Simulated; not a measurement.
# The gap of WSe2 (layered bulk) (P6_3/mmc): a ladder of methods and an error budget, part 2 of 2

Aim: a best estimate of the quasiparticle gap of WSe2 (layered bulk) (P6_3/mmc), with each correction and its cost laid out.

Density functionals, hybrids, G0W0, plane waves, PAW. Known limits of the many-body steps: not at the basis limit; no spin-orbit coupling.

So far. Step 4 (PBEsol+SOC): The gap stands −0.07 eV against PBEsol. Step 5 (HSE06): The gap stands +0.47 eV against PBEsol.

### 6. G0W0, 9×9×2 mesh, 118 empty bands, screening to 60 eV, PAW set soft_1 files

G0W0 replaces the xc potential by the self-energy, built once from these orbitals. Only a window of levels is corrected, while the sums run over the empty bands that the input names. This step takes PAW set soft_1 files.

This step: G0W0 on PBEsol, plane waves, PAW; PAW set soft_1.

File input.yaml:

```yaml
crystal:
  lattice:
    - [3.2306754271, 0.0, 0.0]
    - [-1.6153377135, 2.7978469912, 0.0]
    - [0.0, 0.0, 12.4136638]
  atoms:
    - { symbol: W, position: [0.3333333333, 0.6666666667, 0.25] }
    - { symbol: Se, position: [0.6666666667, 0.3333333333, 0.3854146476] }
    - { symbol: Se, position: [0.6666666667, 0.3333333333, 0.1145853524] }
    - { symbol: W, position: [0.6666666667, 0.3333333333, 0.75] }
    - { symbol: Se, position: [0.3333333333, 0.6666666667, 0.8854146476] }
    - { symbol: Se, position: [0.3333333333, 0.6666666667, 0.6145853524] }
kpoints:
  mp_grid: { grid: [9, 9, 2] }
hamiltonian:
  xc: pbesol
  pseudopotentials: { kind: paw, paw: { folder: soft_1 }, xc_functional: pbe }
scf:
  occupations: { method: fixed }
gw:
  n_empty_bands: 118
  ecut_chi: 60
  qp_bands: [v2, c2]
  qp_kpoints: band_edges
  screening: { model: contour_deformation }
```

On the command line:

```sh
> dft run input.yaml --threads 3 --pin off --max-ram 92160MiB --backend cuda --events-out ev --progress --plain --runs-dir out --devices 1 --max-vram 13GiB
```

Elapsed: 53 s, on 1 × NVIDIA H100 80GB HBM3 (shared by 6 runs) with 3 threads of AMD EPYC 7R13 (Zen 3), shared host; peak memory 1.3 GiB; 79 s of CPU time.

Numbers from this step:

```yaml
bands_summed: 164
rpa_eps_infinity_on_this_mesh_eigenvalues: 9.853, 15.94, 15.94
plane_waves_in_the_screening_matrix: 111
g0w0_gap_on_the_mesh: 1.035 eV
k_of_the_valence_top: 0, 0, 0
k_of_the_conduction_bottom: 0.1111, 0.2222, 0
starting_gap_on_the_mesh: 0.8254 eV
least_direct_g0w0_gap_on_the_computed_points: 1.876 eV
```

The gap on the mesh goes from 0.83 eV to 1.04 eV, a correction of +0.21 eV. Between the two edge states, bare exchange in place of the xc potential would open the gap by 4.23 eV, and correlation takes back 4.02 eV. The start differs from the 0.71 eV found before because this mesh misses an edge.

### 7. G0W0, 9×9×2 mesh, 468 empty bands, screening to 150 eV, PAW set soft_1 files

Another rung: the empty bands reach about as high as the screening cutoff, so the two stay in balance.

input.yaml: that of step 6 with these lines changed.

```diff
@@ -20,4 +20,4 @@
 gw:
-  n_empty_bands: 118
-  ecut_chi: 60
+  n_empty_bands: 468
+  ecut_chi: 150.0
   qp_bands: [v2, c2]
```

Wall time 2.2 min (1 × NVIDIA H100 80GB HBM3 (shared by 6 runs) with 3 threads); peak memory 2.5 GiB; 3.9 min of CPU time.

Numbers from this step:

```yaml
bands_summed: 514
rpa_eps_infinity_on_this_mesh_eigenvalues: 9.734, 15.43, 15.43
plane_waves_in_the_screening_matrix: 463
q_points_in_the_mesh: 162
g0w0_gap_on_the_mesh: 1.134 eV
k_of_the_valence_top: 0, 0, 0
k_of_the_conduction_bottom: 0.1111, 0.2222, 0
starting_gap_on_the_mesh: 0.8254 eV
z_at_the_valence_top: 0.7625
z_at_the_conduction_bottom: 0.7711
least_direct_g0w0_gap_on_the_computed_points: 1.994 eV
```

Against the run with 9×9×2 mesh, 118 empty bands, screening to 60 eV, PAW set soft_1 files, the gap moves by +0.10 eV.

Limits: finite bands, cutoff and mesh; no spin-orbit coupling. v1 is the top filled band, c1 the lowest empty one. The levels before and after the correction (eV, zero at the valence-band top of each column):

```
           conduction bottom  valence top
Kohn-Sham               0.83         0.00
     G0W0               1.13         0.00
```

```
                        level  occupation  energy (eV)
Kohn-Sham                Γ v2           2       -0.783
Kohn-Sham                Γ v1           2        0.000
Kohn-Sham             Γ c1-c2           0        2.662
Kohn-Sham  (0.111 0.222 0) v2           2       -1.327
Kohn-Sham  (0.111 0.222 0) v1           2       -1.245
Kohn-Sham  (0.111 0.222 0) c1           0        0.825
Kohn-Sham  (0.111 0.222 0) c2           0        1.906
     G0W0                Γ v2           2       -1.124
     G0W0                Γ v1           2        0.000
     G0W0             Γ c1-c2           0        3.008
     G0W0  (0.111 0.222 0) v2           2       -1.378
     G0W0  (0.111 0.222 0) v1           2       -1.337
     G0W0  (0.111 0.222 0) c1           0        1.134
     G0W0  (0.111 0.222 0) c2           0        2.263
```

The parts of the quasiparticle energy at the two band edges (eV; QP = start + Σx + Σc − Vxc):

```
      run               edge  start      Σx     Σc     Vxc     Z     QP
164 bands        valence top  13.98  -19.48   0.78  -19.10  0.77  14.39
164 bands  conduction bottom  14.81  -13.55  -3.24  -17.41  0.78  15.43
514 bands        valence top  13.98  -19.48   0.25  -19.10  0.76  13.86
514 bands  conduction bottom  14.81  -13.55  -3.67  -17.41  0.77  14.99
```

### 8. The ladder

Times are wall times on 1 × NVIDIA H100 80GB HBM3 (shared by 6 runs) with 3 threads of AMD EPYC 7R13 (Zen 3), shared host, good to a factor of about two. G0W0 rows are gaps on the mesh, lowered by the amount that the mesh misses the start's edges, a rough step that assumes the same correction there.

```
                        level  gap (eV)  least direct gap (eV)     time
                       PBEsol      0.71                   1.65     11 s
                   PBEsol+SOC      0.64                   1.36     17 s
                        HSE06      1.17                   2.17     34 s
G0W0@PBEsol (118 empty bands)      0.92                      -     53 s
G0W0@PBEsol (468 empty bands)      1.01                      -  2.2 min
```

### 9. Adding up the best estimate

```
                                                                   term      eV  running total (eV)
                                             G0W0 on the mesh, top rung   1.134               1.134
to the limit, by a line in one over the bands through the two top rungs  +0.046               1.181
                                                band edges off the mesh  −0.120               1.061
                                         spin-orbit change, from PBEsol  −0.065               0.996
```

### 10. What came out

```json
{
 "PBEsol gap": "0.71 eV, indirect",
 "HSE06": "1.17 eV",
 "G0W0, top rung on the mesh": "1.13 eV",
 "best estimate, G0W0@PBEsol with spin-orbit change": "1.00 eV",
 "GW settings of the top rung": "9×9×2 mesh, 468 empty bands, screening to 150 eV, PAW set soft_1 files",
 "known limits": "one-shot GW, static lattice; one k mesh, untested"
}
```

**Reading.** The best estimate for G0W0@PBEsol is 1.00 eV, indirect by PBEsol+SOC, against 0.64 eV at the start (both with spin-orbit coupling). The limit rests on the two highest rungs, unchecked by another pair. The term for edges off the mesh assumes that the correction there equals that on the mesh, which is rough. Among the functionals HSE06 comes nearest: +0.11 eV from the estimate without its spin-orbit term (1.06 eV). All runs took 4.4 min, 71 % of it in G0W0. Against experiment, by the best estimate: the direct gap of 1.75 eV lies +0.10 eV from the measured 1.65 eV (direct, 295 K, 2017); the gap of 1.00 eV lies −0.30 eV from the measured 1.3 eV (indirect, 2019); the direct gap of 1.75 eV lies +0.14 eV from the measured 1.614 eV (exciton, 300 K, 2024). An exciton line or allowed optical edge lies below the quasiparticle gap by the binding energy; a forbidden edge can push the onset above it. The calculation has static nuclei and no excitons; a measured gap holds zero-point and thermal motion, which mostly lowers it.

[Paths, hosts, dates, memory and timing lines, banners, echoed tables and standing remarks are left out of the program output.]

[Logs are printed without paths, hosts, clocks, repeated set-up lines and the standing remarks that a program may print on its own settings, such as how far it seeks lower states.]

[Runs of the session that timed out or met a known fault of the program may be left out.]

[Cells called generated may have been cut or substituted from an entry of the Crystallography Open Database or the Materials Project.]

[Hosts, paths, dates, database ids (printed as entryN), source tags and the programs' standing remarks are cut or masked in the printed files.]
